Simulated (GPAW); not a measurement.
# As K ELNES/XANES of zinc-blende (AlAs)₁₋ₓ(InAs)ₓ at x = 0.875 from DFT, part 2 of 2

What does the As K edge look like in zinc-blende (AlAs)₁₋ₓ(InAs)ₓ at x = 0.875?

GPAW 26.7.0; X-ray absorption from dipole matrix elements to empty bands, plane-wave PAW PBE.

So far. Step 3 (Ground state of the crystal): The mesh shows no gap, so the system is treated as a metal and the core electron is put at the Fermi level (neutral cell).

## 5. Spectrum with XCH, As atom 2

The holes are 8.5 Å apart. In GPAW the data set carries the hole's charge, so charge=0 means a charged cell and charge=-1 a neutral one. The excited electron is kept in the cell, where it fills the lowest empty states and screens the hole. After the field has converged, empty bands are computed with the density fixed and the dipole matrix elements are summed.

The absorber has 1 Al at 2.49 Å and 3 In at 2.64 Å (distorted tetrahedral).

Contents of xas.py:

```python
import numpy as np
from ase import Atoms
from ase.parallel import parprint, paropen
from gpaw import GPAW, PW, FermiDirac, Mixer, MixerDif, setup_paths
from gpaw.test import gen
setup_paths.insert(0, '.')
gen('As', name='fch1s', xcname='PBE', corehole=(1, 0, 1), write_xml=True)
from gpaw.mpi import world
world.barrier()

atoms = Atoms('AlAsInAsInAsInAsInAsInAsInAsInAs',
    cell=[[0, 6.008375, 6.008375],
     [6.008375, 0, 6.008375],
     [6.008375, 6.008375, 0]],
    scaled_positions=[[0.0009534, 0.0016256, 0.9983306],
     [0.1196854, 0.1210905, 0.1188886],
     [0.0007561, 0.0004448, 0.4985575],
     [0.1193916, 0.120459, 0.6402032],
     [0.0008763, 0.5008248, 0.0030893],
     [0.1203658, 0.643076, 0.1208279],
     [0.0003006, 0.5003779, 0.5009121],
     [0.1252773, 0.6247552, 0.6271972],
     [0.499295, 0.99995, 0.0033567],
     [0.6422982, 0.1186004, 0.1213066],
     [0.4992919, 0.0013142, 0.5012496],
     [0.6250164, 0.1250094, 0.6273837],
     [0.5003289, 0.4983395, 0.0007182],
     [0.62531, 0.6244232, 0.1256338],
     [0.5001681, 0.4999391, 0.5003341],
     [0.6248012, 0.6256312, 0.6251201]],
    pbc=True)
atoms.calc = calc = GPAW(legacy_gpaw=True, mode=PW(400, force_complex_dtype=True), xc='PBE', setups={1: 'fch1s'},
    kpts={'size': (3, 3, 3), 'gamma': True}, occupations=FermiDirac(0.1),
    charge=-1, mixer=Mixer(0.1, 5, 50), maxiter=150,
    convergence={'density': 0.0001, 'eigenstates': 1e-6}, txt='scf.txt')
energy = atoms.get_potential_energy() + calc.get_reference_energy()
ef = calc.get_fermi_level()
out = dict(energy=energy, fermi=ef, forces=atoms.get_forces().tolist())
parprint(f'all-electron energy {energy:.4f} eV, Fermi level {ef:.4f} eV')
ev = np.array([[calc.get_eigenvalues(k, s) for k in range(len(calc.get_ibz_k_points()))] for s in range(calc.get_number_of_spins())])
out['homo'], out['lumo'], out['counts'] = ev[ev < ef].max(), ev[ev > ef].min(), sorted(set((ev < ef).sum((0, 2)).tolist()))
out['filled'] = (ev[:, 0] < ef).sum(1).tolist()

from ase.units import Ha
from gpaw.xas import dipole_matrix_elements
nb = int(calc.get_number_of_electrons() / 2) + 221
top, nb = nb, nb + 8 + nb // 12
nscf = calc.fixed_density(kpts={'size': (4, 4, 4), 'gamma': True}, nbands=nb,
    convergence={'bands': top, 'eigenstates': 5e-3}, maxiter=60, txt='nscf.txt')
cell = atoms.cell.array
ops = [cell.T @ U.T @ np.linalg.inv(cell.T) for U in nscf.wfs.kd.symmetry.op_scc]
E = np.arange(-6, 30, 0.1)
fwhm = np.interp(E, [4, 25], [2.14, 3.5])
Y, X, zero, highest = 0, 0, 1e9, 1e9
for spin in range(nscf.get_number_of_spins()):
    wfs = nscf.wfs
    mine = wfs.bd.get_slice()  # this rank's bands
    A = dipole_matrix_elements(wfs.setups[1])
    eps = np.zeros((wfs.kd.nibzkpts, nb))
    d = np.zeros((3, A.shape[1], wfs.kd.nibzkpts, nb), complex)
    for kpt in wfs.kpt_u:
        if kpt.s == spin and 1 in kpt.P_ani:
            eps[kpt.k, mine] = kpt.eps_n * Ha
            d[:, :, kpt.k, mine] = (kpt.weight * wfs.nspins / 2) ** 0.5 * np.inner(A, kpt.P_ani[1])
    world.sum(eps)
    world.sum(d)
    T = np.einsum('amkn,bmkn->abkn', d, d.conj()).real
    T = sum(np.einsum('ai,ijkn,bj->abkn', R, T, R) for R in ops) / len(ops)
    empty = eps > ef
    zero, highest = min(zero, eps[empty].min()), min(highest, eps[:, top - 1].min())
    lines = [(eps, T, empty)] if spin == 0 else lines + [(eps, T, empty)]
for eps, T, empty in lines:
    f = np.einsum('aakn->akn', T).reshape(3, -1)
    x = eps.ravel() - zero
    w = np.interp(x, E, fwhm) / 2.35482
    g = np.exp(-0.5 * ((E[:, None] - x) / w) ** 2) / (w * (2 * np.pi) ** 0.5)
    Y = Y + (f * empty.ravel()) @ g.T
    X = X + (f * ~empty.ravel()) @ g.T
out.update(E=E.round(2).tolist(), xas=Y.tolist(), xes=X.tolist(), zero=zero, valid=highest - zero, nk=len(eps), nb=nb)
for i in range(0, len(E), 10):
    parprint(f'{E[i]:7.2f}', *(f'{v:10.3e}' for v in Y[:, i]))
import json
with paropen('out.json', 'w') as f:
    json.dump(out, f)
```

On the command line:

```console
OMP_NUM_THREADS=1 mpirun -n 4 gpaw python xas.py
```

Numbers of over 12 decimals in the logs are rounded to 6 here.

The program printed:

```text
Input parameters:
  charge: -1
  convergence: {density: 0.0001,
                eigenstates: 1e-06}
  kpts: {gamma: True,
         size: (3, 3, 3)}
  maxiter: 150
  mixer: {backend: pulay,
          beta: 0.1,
          method: separate,
          nmaxold: 5,
          weight: 50}
  mode: {ecut: 400.0,
         force_complex_dtype: True,
         name: pw}
  occupations: {fixmagmom: False,
                name: fermi-dirac,
                width: 0.1}
  setups: {1: fch1s}
  xc: PBE

Initialize ...

[... PAW data sets ...]

Reference energy: -1606543.545405  # eV

Spin-paired calculation

[... convergence settings ...]
Symmetries present (total): 1
  [... symmetry matrices ...]

27 k-points: 3 x 3 x 3 Monkhorst-Pack grid
14 k-points in the irreducible part of the Brillouin zone
       k-points in crystal coordinates                weights
   0:     0.00000000    0.00000000    0.00000000          1/27
   1:     0.00000000    0.00000000    0.33333333          2/27
   2:     0.00000000    0.33333333   -0.33333333          2/27
   3:     0.00000000    0.33333333    0.00000000          2/27
   4:     0.00000000    0.33333333    0.33333333          2/27
   5:     0.33333333   -0.33333333   -0.33333333          2/27
   6:     0.33333333   -0.33333333    0.00000000          2/27
   7:     0.33333333   -0.33333333    0.33333333          2/27
   8:     0.33333333    0.00000000   -0.33333333          2/27
   9:     0.33333333    0.00000000    0.00000000          2/27
          ...
  13:     0.33333333    0.33333333    0.33333333          2/27

Wave functions: Plane wave expansion
  Cutoff energy: 400.000 eV
  Number of coefficients (min, max): 7823, 7888
  Pulay-stress correction: 0.000000 eV/Ang^3 (de/decut=0.000000)
  Using FFTW library
  Wavefunction extrapolation:
    Improved wavefunction reuse through dual PAW basis

Occupation numbers: Fermi-Dirac:
  width: 0.1000  # eV

Eigensolver
   Davidson(niter=2)

Densities:
  Coarse grid: 40*40*40 grid
  Fine grid: 80*80*80 grid
  Total Charge: 0.000000

Density mixing:
  Method: separate
  Backend: pulay
  Linear mixing parameter: 0.1
  old densities: 5
  Width of damping distribution: 1.1
  Damping of long wavelength oscillations: 50

[... Hamiltonian set-up ...]
Number of atoms: 16
Number of atomic orbitals: 99
Number of bands in calculation: 85
Number of valence electrons: 135
Bands to converge: occupied

... initialized

Initializing position-dependent things.

Density initialized from atomic densities
Creating initial wave functions:
  85 bands from LCAO basis set

                    In     As
                  As
                      In
                   As
             In
          As             As
               In
                As
                    In
                  As
           In         Al
        As
             In

Atomic positions and initial magnetic moments

Positions:
   0 Al     6.008112    6.004073    0.015496    ( 0.0000,  0.0000,  0.0000)
   1 As     1.441884    1.433442    1.446672    ( 0.0000,  0.0000,  0.0000)
   2 In     2.998193    3.000063    0.007215    ( 0.0000,  0.0000,  0.0000)
   3 As     4.570344    4.563930    1.441112    ( 0.0000,  0.0000,  0.0000)
   4 In     3.027705    0.023827    3.014408    ( 0.0000,  0.0000,  0.0000)
   5 As     4.589821    1.449182    4.587045    ( 0.0000,  0.0000,  0.0000)
   6 In     6.016126    3.011474    3.008264    ( 0.0000,  0.0000,  0.0000)
[...]
13 As     4.506624    4.511952    7.508866    ( 0.0000,  0.0000,  0.0000)
  14 In     6.010016    6.011392    6.009019    ( 0.0000,  0.0000,  0.0000)
  15 As     7.514983    7.509996    7.513067    ( 0.0000,  0.0000,  0.0000)

Unit cell:
           periodic     x           y           z      points  spacing
  1. axis:    yes    0.000000    6.008375    6.008375    40     0.1734
  2. axis:    yes    6.008375    0.000000    6.008375    40     0.1734
  3. axis:    yes    6.008375    6.008375    0.000000    40     0.1734

  Lengths:   8.497125   8.497125   8.497125
  Angles:   60.000000  60.000000  60.000000

Effective grid spacing dv^(1/3) = 0.1893

iter:   1   -77.789950
iter:   2   -75.591059   -1.87  -1.13
iter:   3   -73.151456   -1.44  -1.19
iter:   4   -73.225207   -2.55  -1.43
iter:   5   -73.087379   -2.43  -1.55
iter:   6   -73.046298   -3.25  -2.02
iter:   7   -73.046684c  -4.07  -2.32
iter:   8   -73.045470c  -4.37  -2.74
iter:   9   -73.045291c  -4.99  -2.94
iter:  10   -73.045285c  -5.97  -3.19
iter:  11   -73.045327c  -5.50  -3.25
iter:  12   -73.045322c  -6.56c -3.74
iter:  13   -73.045313c  -6.99c -3.76
iter:  14   -73.045309c  -7.47c -3.92
iter:  15   -73.045304c  -7.51c -4.24c

Converged after 15 iterations.

Dipole moment: (-30.175926, -30.169205, -29.227157) |e|*Ang

Energy contributions relative to reference atoms: (reference = -1606543.545405)

Kinetic:       +235.894354
Potential:     -220.319175
External:        +0.000000
XC:             -90.764410
Entropy (-ST):   -0.062982
Local:           +2.175418
SIC:             +0.000000
--------------------------
Free energy:    -73.076794
Extrapolated:   -73.045304

Showing only first 2 kpts
 Kpt  Band  Eigenvalues  Occupancy
  0    65      4.70151    1.99999
  0    66      4.70445    1.99999
  0    67      4.75968    1.99998
  0    68      5.53653    1.96005

  1    65      4.48220    2.00000
  1    66      4.49722    2.00000
  1    67      5.54906    1.95483
[...]
Fermi level: 5.92583

No gap
No difference between direct/indirect transitions

Forces in eV/Ang:
  0 Al   -0.32523   -0.32546   -0.35322
  1 As   -0.24308   -0.24466   -0.24333
  2 In    0.48917    0.49064   -0.40721
  3 As    0.05749    0.06077    0.08035
  4 In    0.47284   -0.40938    0.48153
  5 As    0.04610    0.08412    0.05433
  6 In   -0.01805   -0.04279   -0.03693
[...]
13 As   -0.01867   -0.01892   -0.09853
 14 In    0.05121    0.05418    0.04435
 15 As    0.01341    0.01378    0.00495
Scalar-relativistic atomic PBE calculation for As (Arsenic, Z=33)
Core hole in 1s state (1s occupation: 1.0)
600 radial gridpoints.
|------------------------------------------------|
|------------------------------------------------|
[... the atom generator's iteration count ...]

Energy contributions:
-------------------------
Kinetic:    +1851.248669
XC:           -73.531634
Potential:  -3600.166259
-------------------------
Total:      -1822.449223

state      eigenvalue         ekin         rmax
-----------------------------------------------
1s^1.0 :  -445.263957   560.000236        0.030
2s^2.0 :   -58.288052   111.893877        0.167
2p^6.0 :   -52.217924   110.227557        0.132
3s^2.0 :    -8.061247    26.339154        0.508
3p^6.0 :    -5.996830    24.149555        0.501
3d^10.0:    -2.360744    19.310469        0.452
4s^2.0 :    -0.971867     3.776914        1.511
4p^3.0 :    -0.567835     2.620394        1.753
-----------------------------------------------
(units: Bohr and Hartree)

Generating PAW setup
Kinetic energy of the core from tauc = 1855.494658
Cutoffs:
rc(s)=2.000
rc(p)=2.000
rc(d)=2.000
rc(vbar)=1.800
rc(comp)=2.000
rc(nct)=2.000

Kinetic energy of the core states: 1835.833659
Charge: 1.0
Core electrons: 27.0
Valence electrons: 5.0
Pseudo-core charge: 0.751850
Shape function alpha=2.500
Pseudo-electron charge 6.366203
state    eigenvalue         norm
--------------------------------
4s(2) :    -0.971867     1.258173
*s    :     0.028133
4p(3) :    -0.567835     1.032669
*p    :     0.432165
*d    :     0.000000
--------------------------------

Diagonalizing with gridspacing h=0.050

state   all-electron     PAW
-------------------------------
4s:      -0.971867    -0.972276
4p:      -0.567835    -0.568225
*d:                   -0.128592
*f:                   -0.019690
-------------------------------
all-electron energy -1606616.5907 eV, Fermi level 5.9258 eV
[...]
27.00  9.530e-08  9.529e-08  9.539e-08
  28.00  1.045e-07  1.045e-07  1.046e-07
  29.00  1.077e-07  1.078e-07  1.078e-07
```

It took 6.7 min on 4 MPI ranks of Intel Xeon Platinum 8488C (Sapphire Rapids), shared host; peak memory 1 GiB; 27 min of CPU time.

The As K spectrum, As atom 2, excited-electron core hole (neutral cell) (energy from the lowest empty level; intensity scaled to a mean of 1 over the first 20 eV):

```csv
E (eV),intensity
-2.0,0.02
-1.0,0.19
0.0,0.71
1.0,1.19
2.0,1.33
3.0,1.45
4.0,1.40
5.0,1.36
6.0,1.28
7.0,1.11
8.0,0.90
9.0,0.70
10.0,0.72
11.0,0.82
12.0,0.86
13.0,0.85
14.0,0.85
15.0,0.87
16.0,0.84
17.0,0.81
18.0,0.85
19.0,0.91
20.0,0.94
21.0,0.96
22.0,0.97
23.0,0.92
24.0,0.83
25.0,0.77
26.0,0.79
27.0,0.88
28.0,0.97
```

Main maxima below 27 eV (height): 3.2 eV (1.46), 15.0 eV (0.87) and 21.8 eV (0.97). A K edge sees empty p states on the absorber.

The energy difference (zero at 11902 eV) isn't read as a photon energy: for so heavy an absorber the terms left out (the hole's spin, the functional's error) amount to tens of eV or more.

## 6. Reference energy of the cell

The absorbing element, whose data set is made anew, changes for the next run, so it gets a reference energy of its own.

Contents of scf.py:

```python
import numpy as np
from ase import Atoms
from ase.parallel import parprint, paropen
from gpaw import GPAW, PW, FermiDirac, Mixer, MixerDif, setup_paths
from gpaw.test import gen
setup_paths.insert(0, '.')
gen('Al', name='nch1s', xcname='PBE', corehole=(1, 0, 0), write_xml=True)
from gpaw.mpi import world
world.barrier()

atoms = Atoms('AlAsInAsInAsInAsInAsInAsInAsInAs',
    cell=[[0, 6.008375, 6.008375],
     [6.008375, 0, 6.008375],
     [6.008375, 6.008375, 0]],
    scaled_positions=[[0.0009534, 0.0016256, 0.9983306],
     [0.1196854, 0.1210905, 0.1188886],
     [0.0007561, 0.0004448, 0.4985575],
     [0.1193916, 0.120459, 0.6402032],
     [0.0008763, 0.5008248, 0.0030893],
     [0.1203658, 0.643076, 0.1208279],
     [0.0003006, 0.5003779, 0.5009121],
     [0.1252773, 0.6247552, 0.6271972],
     [0.499295, 0.99995, 0.0033567],
     [0.6422982, 0.1186004, 0.1213066],
     [0.4992919, 0.0013142, 0.5012496],
     [0.6250164, 0.1250094, 0.6273837],
     [0.5003289, 0.4983395, 0.0007182],
     [0.62531, 0.6244232, 0.1256338],
     [0.5001681, 0.4999391, 0.5003341],
     [0.6248012, 0.6256312, 0.6251201]],
    pbc=True)
atoms.calc = calc = GPAW(legacy_gpaw=True, mode=PW(400, force_complex_dtype=True), xc='PBE', setups={0: 'nch1s'},
    kpts={'size': (3, 3, 3), 'gamma': True}, occupations=FermiDirac(0.1),
    charge=0, mixer=Mixer(0.1, 5, 50), maxiter=150,
    convergence={'density': 0.0001, 'eigenstates': 1e-6}, txt='scf.txt')
energy = atoms.get_potential_energy() + calc.get_reference_energy()
ef = calc.get_fermi_level()
out = dict(energy=energy, fermi=ef, forces=atoms.get_forces().tolist())
parprint(f'all-electron energy {energy:.4f} eV, Fermi level {ef:.4f} eV')
ev = np.array([[calc.get_eigenvalues(k, s) for k in range(len(calc.get_ibz_k_points()))] for s in range(calc.get_number_of_spins())])
out['homo'], out['lumo'], out['counts'] = ev[ev < ef].max(), ev[ev > ef].min(), sorted(set((ev < ef).sum((0, 2)).tolist()))
out['filled'] = (ev[:, 0] < ef).sum(1).tolist()
import json
with paropen('out.json', 'w') as f:
    json.dump(out, f)
```

On the command line:

```console
OMP_NUM_THREADS=1 mpirun -n 4 gpaw python scf.py
```

The program printed:

```text
Input parameters:
  convergence: {density: 0.0001,
                eigenstates: 1e-06}
  kpts: {gamma: True,
         size: (3, 3, 3)}
  maxiter: 150
  mixer: {backend: pulay,
          beta: 0.1,
          method: separate,
          nmaxold: 5,
          weight: 50}
  mode: {ecut: 400.0,
         force_complex_dtype: True,
         name: pw}
  occupations: {fixmagmom: False,
                name: fermi-dirac,
[...]
3s(2) :    -0.284901     1.047805
*s    :     0.715099
3p(1) :    -0.099662     0.998886
*p    :     0.900338
*d    :     0.000000
--------------------------------

Diagonalizing with gridspacing h=0.050

state   all-electron     PAW
-------------------------------
3s:      -0.284901    -0.284982
3p:      -0.099662    -0.099717
*d:                    0.026616
*f:                    0.063447
-------------------------------
all-electron energy -1618518.6545 eV, Fermi level 4.9072 eV
[key lines of the parts left out:]
Converged after 14 iterations.
Dipole moment: (-29.480587, -29.464345, -28.537467) |e|*Ang
Free energy:    -63.517019
Fermi level: 4.90716
```

Run time: 60 s. Hardware: 4 MPI ranks; peak memory 0.38 GiB; 4 min of CPU time.

Reference energy: -1618518.654 eV with the cores included.

## 7. Spectrum with XCH, Al atom 1

The holes are 8.5 Å apart. The excited electron is kept in the cell, where it fills the lowest empty states and screens the hole. After the field has converged, empty bands are computed with the density fixed and the dipole matrix elements are summed.

The absorber has 4 As at 2.48 Å (tetrahedral).

xas.py: that of step 5 with these lines changed.

```diff
@@ -6,3 +6,3 @@
 setup_paths.insert(0, '.')
-gen('As', name='fch1s', xcname='PBE', corehole=(1, 0, 1), write_xml=True)
+gen('Al', name='fch1s', xcname='PBE', corehole=(1, 0, 1), write_xml=True)
 from gpaw.mpi import world
@@ -31,3 +31,3 @@
     pbc=True)
-atoms.calc = calc = GPAW(legacy_gpaw=True, mode=PW(400, force_complex_dtype=True), xc='PBE', setups={1: 'fch1s'},
+atoms.calc = calc = GPAW(legacy_gpaw=True, mode=PW(400, force_complex_dtype=True), xc='PBE', setups={0: 'fch1s'},
     kpts={'size': (3, 3, 3), 'gamma': True}, occupations=FermiDirac(0.1),
@@ -52,3 +52,3 @@
 E = np.arange(-6, 30, 0.1)
-fwhm = np.interp(E, [4, 25], [2.14, 3.5])
+fwhm = np.interp(E, [4, 25], [0.9, 3.5])
 Y, X, zero, highest = 0, 0, 1e9, 1e9
@@ -57,3 +57,3 @@
     mine = wfs.bd.get_slice()  # this rank's bands
-    A = dipole_matrix_elements(wfs.setups[1])
+    A = dipole_matrix_elements(wfs.setups[0])
     eps = np.zeros((wfs.kd.nibzkpts, nb))
@@ -61,5 +61,5 @@
     for kpt in wfs.kpt_u:
-        if kpt.s == spin and 1 in kpt.P_ani:
+        if kpt.s == spin and 0 in kpt.P_ani:
             eps[kpt.k, mine] = kpt.eps_n * Ha
-            d[:, :, kpt.k, mine] = (kpt.weight * wfs.nspins / 2) ** 0.5 * np.inner(A, kpt.P_ani[1])
+            d[:, :, kpt.k, mine] = (kpt.weight * wfs.nspins / 2) ** 0.5 * np.inner(A, kpt.P_ani[0])
     world.sum(eps)
```

On the command line:

```console
OMP_NUM_THREADS=1 mpirun -n 4 gpaw python xas.py
```

The program printed:

```text
Input parameters:
  charge: -1
  convergence: {density: 0.0001,
                eigenstates: 1e-06}
  kpts: {gamma: True,
         size: (3, 3, 3)}
  maxiter: 150
  mixer: {backend: pulay,
          beta: 0.1,
          method: separate,
          nmaxold: 5,
          weight: 50}
  mode: {ecut: 400.0,
         force_complex_dtype: True,
         name: pw}
  occupations: {fixmagmom: False,
[...]
*p    :     0.565617
*d    :     0.000000
--------------------------------

Diagonalizing with gridspacing h=0.050

state   all-electron     PAW
-------------------------------
3s:      -0.681863    -0.682021
3p:      -0.434383    -0.434559
*d:                   -0.135907
*f:                   -0.021975
-------------------------------
all-electron energy -1616946.7550 eV, Fermi level 5.7660 eV
[...]
28.00  4.815e-06  4.814e-06  4.815e-06
  29.00  4.767e-06  4.763e-06  4.765e-06
[key lines of the parts left out:]
Converged after 15 iterations.
Dipole moment: (-29.930970, -29.888752, -29.091878) |e|*Ang
Free energy:    -71.833240
Fermi level: 5.76602
```

The job ended after 6.7 min (4 MPI ranks; peak memory 0.99 GiB).

The Al K spectrum, Al atom 1, excited-electron core hole (neutral cell) (energy from the lowest empty level; intensity scaled to a mean of 1 over the first 20 eV):

```csv
E (eV),intensity
-2.0,0.00
-1.4,0.00
-0.8,0.04
-0.2,0.59
0.4,1.36
1.0,1.53
1.6,1.17
2.2,1.46
2.8,2.60
3.4,1.73
4.0,1.19
4.6,0.91
5.2,1.03
5.8,0.99
6.4,0.88
7.0,0.92
7.6,1.01
8.2,1.11
8.8,1.21
9.4,1.25
10.0,1.16
10.6,1.01
11.2,0.84
11.8,0.67
12.4,0.56
13.0,0.51
13.6,0.56
14.2,0.65
14.8,0.74
15.4,0.76
16.0,0.72
16.6,0.67
17.2,0.68
17.8,0.73
18.4,0.79
19.0,0.82
19.6,0.83
20.2,0.84
20.8,0.86
21.4,0.88
22.0,0.88
22.6,0.86
23.2,0.84
23.8,0.82
24.4,0.81
25.0,0.80
25.6,0.78
26.2,0.74
26.8,0.71
27.4,0.68
28.0,0.66
```

Main maxima below 24 eV (height): 1.0 eV (1.53), 2.8 eV (2.60), 5.4 eV (1.05), 9.3 eV (1.26), 15.2 eV (0.76) and 21.8 eV (0.88). 

The total-energy difference is 1571.90 eV. One term is added: -13.99 eV, since the hole is spin-paired here and a spin-polarised one costs that much less in the free atom (computed apart). The photon energy is then 1557.91 eV. The tabulated edge of the element is 1559 eV. The functional leaves an error of a few eV in such absolute values.

## 8. Summary of results

- absorber and edge: As K, atom 2 of the ground-state input (counted from 1)
- surroundings: 1 Al at 2.49 Å and 3 In at 2.64 Å (distorted tetrahedral)
- highest intensity below 24 eV: 3.2 eV above the zero, height 1.46

The As K edge of atom 2, with 1 Al at 2.49 Å and 3 In at 2.64 Å (distorted tetrahedral), has its highest intensity of the first 24 eV at 3.2 eV above the zero, 1.5 times the mean level of the first 20 eV (Gaussian full width 2.14 eV up to 4 eV, rising linearly to 3.5 eV at 25 eV). The script folds with a Gaussian, whereas the core hole's own line is a Lorentzian, so the onset is too steep and the first peak too high.

[Banner, clock and machine lines of the logs are left out without a mark of their own.]

[Logs are printed without paths, hosts, clocks, repeated set-up lines and the standing remarks that a program may print on its own settings, such as how far it seeks lower states.]

[Hosts, paths, dates, database ids (printed as entryN), source tags and the programs' standing remarks are cut or masked in the printed files.]

[Lists of maxima count a maximum above −3 eV only where it reaches 4 % of the highest in the window and stands out from its surroundings by 2 % of it (1.5 % where it reaches 55 %); shoulders and weaker maxima are passed over, and of the rest the first, up to two pre-edge ones and the few strongest are named.]
